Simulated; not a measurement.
# Ag(111) / 2 × (2 Au(111), 2 Ag(111)) / Ag(111): do interface resistances add?, part 2 of 2

Do coherent reflections add up in Ag(111) / 2 × (2 Au(111), 2 Ag(111)) / Ag(111)?

unnamed code; plane-wave DFT, PBE, PAW files; ballistic transport by layer matching (Landauer), zero bias.

So far. Step 4 (With 4 films, bilayers 4): The conductance of the junction is 6.7e14 S/m², 1.8 % under the 6.8e14 S/m² of the last finished run, within the error estimates, leads' steps apart, of 4.9 and 5.7 %.

### 5. With 5 films, bilayers 5

The stack now holds 5 films; the k-mesh follows the cell, and the energies span -0.27 to 0.27 eV.

System of this step: Ag(111) / 5 × (2 Au(111), 2 Ag(111)) / Ag(111). The cell holds 26 atoms: 16 Ag and 10 Au. Its edges and angles: a = 2.889 Å, b = 2.889 Å, c = 61.224 Å, α = 88.6°, β = 91.4°, γ = 120.0°. It derives from Ag and Au. Regions: lead, 8 atoms (8 Ag); films, 18 atoms (10 Au and 8 Ag). The structure is stacked along c, and the current runs across the ab planes.

Input file input.yaml:

```yaml
crystal:
  lattice:
    - [2.8893797293, 0.0, 0.0]
    - [-1.4446898646, 2.5022762467, 0.0]
    - [-1.4446898646, 0.8340920822, 61.2009551077]
  atoms:
    - { symbol: Ag, position: [0.006424651, 0.993575349, 0.019273953] }
    - { symbol: Ag, position: [0.3526072864, 0.6473927136, 0.0578218591] }
    - { symbol: Ag, position: [0.6987899217, 0.3012100783, 0.0963697652] }
    - { symbol: Ag, position: [0.0449725571, 0.9550274429, 0.1349176713] }
    - { symbol: Au, position: [0.3911177665, 0.6088822335, 0.1733532995] }
    - { symbol: Au, position: [0.7372255499, 0.2627744501, 0.2116766497] }
    - { symbol: Ag, position: [0.0833707593, 0.9166292407, 0.2501122779] }
    - { symbol: Ag, position: [0.4295533947, 0.5704466053, 0.288660184] }
[... 14 atom lines left out ...]
    - { symbol: Ag, position: [0.6216941096, 0.3783058904, 0.8650823287] }
    - { symbol: Ag, position: [0.9678767449, 0.0321232551, 0.9036302348] }
    - { symbol: Ag, position: [0.3140593803, 0.6859406197, 0.9421781409] }
    - { symbol: Ag, position: [0.6602420157, 0.3397579843, 0.980726047] }
kpoints:
  mp_grid: { grid: [15, 15, 1] }
hamiltonian:
  xc: pbe
scf:
  occupations: { method: fermi_dirac, width: 0.1 }
output:
  transmission:
    leads: [[0, 1]]
    kmesh: [28, 28]
    e_range: [-0.27, 0.27]
    de: 0.036
  write_potential: true
  write_density: true
  volumetric_format: npy
```

Started as:

```
> dft run input.yaml --threads 4 --pin off --max-ram 8192MiB --backend cpu --events-out ev --progress --plain --runs-dir out
```

It took 4.8 min on 4 threads of Intel Xeon 6975P-C (Granite Rapids), shared host; peak memory 6.2 GiB; 18 min of CPU time.

Numbers from this step:

```yaml
free_energy: -252942.3159 eV
energy_at_zero_smearing: -252942.1976 eV
fermi_energy: 18.73 eV
lead_conductance_per_cell: 0.7871 G₀
conductance_of_the_junction: 6.68e14 S/m²
junction_conductance_per_cell: 0.6236 G₀
estimated_errors_of_the_junction_s_conductance: 0.2, 0.1, 6, 0.1, 0.3 % (energy step, band edges, k-mesh, leads' steps, distance from neutral)
area_resistance_that_the_stack_adds_contact_term_taken_off_spin_by_spin: 0.3109 fΩ m²
```

Per spin. Transmission, zone mean against energy, zero at the Fermi level:

| energy (eV) | transmission, zone mean |
| --- | --- |
| -0.270 | 0.627 |
| -0.234 | 0.622 |
| -0.198 | 0.618 |
| -0.162 | 0.617 |
| -0.126 | 0.622 |
| -0.090 | 0.617 |
| -0.054 | 0.614 |
| -0.018 | 0.630 |
| 0.018 | 0.624 |
| 0.054 | 0.622 |
| 0.090 | 0.628 |
| 0.126 | 0.620 |
| 0.162 | 0.640 |
| 0.198 | 0.683 |
| 0.234 | 0.673 |
| 0.270 | 0.674 |

The conductance of the junction is 6.7e14 S/m², 0.40 % under the 6.7e14 S/m² of the last finished run, within the error estimates, leads' steps apart, of 5.7 and 6 %.

### 6. All levels side by side

Times are for 4 threads of Intel Xeon 6975P-C (Granite Rapids), shared host. Results by setting:

| no. | bilayers | area resistance that the stack adds (contact term taken off, spin by spin) (fΩ m²) | conductance of the junction (S/m²) | time | memory (GiB) |
| --- | --- | --- | --- | --- | --- |
| 1 | 2 | 0.2057 | 7.19e14 | 3.9 min | 2.1 |
| 2 | 3 | 0.2772 | 6.83e14 | 60 s | 2.1 |
| 3 | 4 | 0.3051 | 6.71e14 | 3.5 min | 4.5 |
| 4 | 5 | 0.3109 | 6.68e14 | 4.8 min | 6.2 |

### 7. With 3 films

A repeat with a deliberate mistake in the input, to see how the program answers it.

This step: plane-wave DFT, PBE, PAW files; ballistic transport by layer matching (Landauer), zero bias; changed: total_charge = 6, scf.max_iter = 80.

System of this step: Ag(111) / 3 × (2 Au(111), 2 Ag(111)) / Ag(111). The cell holds 18 atoms: 12 Ag and 6 Au. Its edges and angles: a = 2.889 Å, b = 2.889 Å, c = 42.383 Å, α = 90.0°, β = 90.0°, γ = 120.0°. It derives from Ag and Au. Regions: lead, 8 atoms (8 Ag); films, 10 atoms (6 Au and 4 Ag). The structure is stacked along c, and the current runs across the ab planes. The cell carries charge +6.

Input file input.yaml:

```yaml
crystal:
  lattice:
    - [2.8893797293, 0.0, 0.0]
    - [-1.4446898646, 2.5022762467, 0.0]
    - [0.0, 0.0, 42.3825778725]
  atoms:
    - { symbol: Ag, position: [0.0, 0.0, 0.0278318213] }
    - { symbol: Ag, position: [0.3333333333, 0.6666666667, 0.083495464] }
    - { symbol: Ag, position: [0.6666666667, 0.3333333333, 0.1391591067] }
    - { symbol: Ag, position: [0.0, 0.0, 0.1948227493] }
    - { symbol: Au, position: [0.3333333333, 0.6666666667, 0.2503242613] }
    - { symbol: Au, position: [0.6666666667, 0.3333333333, 0.3056636427] }
    - { symbol: Ag, position: [0.0, 0.0, 0.3611651547] }
    - { symbol: Ag, position: [0.3333333333, 0.6666666667, 0.4168287973] }
    - { symbol: Au, position: [0.6666666667, 0.3333333333, 0.4723303093] }
    - { symbol: Au, position: [0.0, 0.0, 0.5276696907] }
    - { symbol: Ag, position: [0.3333333333, 0.6666666667, 0.5831712027] }
    - { symbol: Ag, position: [0.6666666667, 0.3333333333, 0.6388348453] }
    - { symbol: Au, position: [0.0, 0.0, 0.6943363573] }
    - { symbol: Au, position: [0.3333333333, 0.6666666667, 0.7496757387] }
    - { symbol: Ag, position: [0.6666666667, 0.3333333333, 0.8051772507] }
    - { symbol: Ag, position: [0.0, 0.0, 0.8608408933] }
    - { symbol: Ag, position: [0.3333333333, 0.6666666667, 0.916504536] }
    - { symbol: Ag, position: [0.6666666667, 0.3333333333, 0.9721681787] }
kpoints:
  mp_grid: { grid: [15, 15, 1] }
hamiltonian:
  xc: pbe
scf:
  occupations: { method: fermi_dirac, width: 0.1 }
  max_iter: 80
output:
  transmission:
    leads: [[0, 1]]
    kmesh: [28, 28]
    e_range: [-0.27, 0.27]
    de: 0.036
  write_potential: true
  write_density: true
  volumetric_format: npy
total_charge: 6
```

It took 6.9 min on 4 threads; peak memory 7.6 GiB.

Residual by cycle:

cycle, log10 residual and a bar from the least value:
```
        1        1.6 ##############################
        2        0.7 ###########################
        3        0.3 #########################
        4       -0.1 ########################
        5       -0.5 #######################
        6       -1.5 ###################
        8       -3.6 ############
        9       -4.3 ##########
       10       -5.0 ########
       11       -5.7 #####
       12       -6.4 ###
       13       -7.2
```

The run finished. A setting was moved off its sound value on purpose, so it serves as a test and not as the result.

The fault put into the input: a charge that the system can't hold (total_charge = 6).

Side by side:

| quantity | this run | sound run | difference |
| --- | --- | --- | --- |
| free energy (eV) | -170090.43 | -169982.70 | -108 |
| energy at zero smearing (eV) | -170090.37 | -169982.62 | -108 |
| Fermi energy (eV) | 17.391 | 18.546 | -1.15 |
| step of the lead's potential (meV) | 4.6 | 1.6 | 3.00 |
| ballistic conductance of the lead (S/m²) | 6.470e14 | 8.432e14 | -2.0e14 |
| lead conductance per cell (G₀) | 0.60371 | 0.78687 | -0.183 |
| conductance of the junction (S/m²) | 5.574e14 | 6.835e14 | -1.3e14 |
| junction conductance per cell (G₀) | 0.52014 | 0.63776 | -0.118 |
| area resistance that the stack adds (contact term taken off, spin by spin) (fΩ m²) | 0.24828 | 0.27722 | -0.0289 |

The two runs differ clearly in the step of the lead's potential: 4.6 meV against 1.6 meV.

### 8. Summary of results

* area resistance, 2 films: 0.206 fΩ m²
* area resistance, 3 films: 0.277 fΩ m²
* area resistance, 4 films: 0.305 fΩ m²
* area resistance, 5 films: 0.311 fΩ m²

What this shows: The stack adds 0.21 fΩ m² with 2 films and 0.31 fΩ m² with 5. From 3 films on no step exceeds the two runs' error estimates together, so further interfaces add little that these runs resolve. Atoms sit on ideal sites and aren't relaxed. Spin-orbit coupling is left out, which matters for Au.

[Logs are printed without paths, hosts, clocks, repeated set-up lines and the standing remarks that a program may print on its own settings, such as how far it seeks lower states.]

[Hosts, paths, dates, database ids (printed as entryN), source tags and the programs' standing remarks are cut or masked in the printed files.]
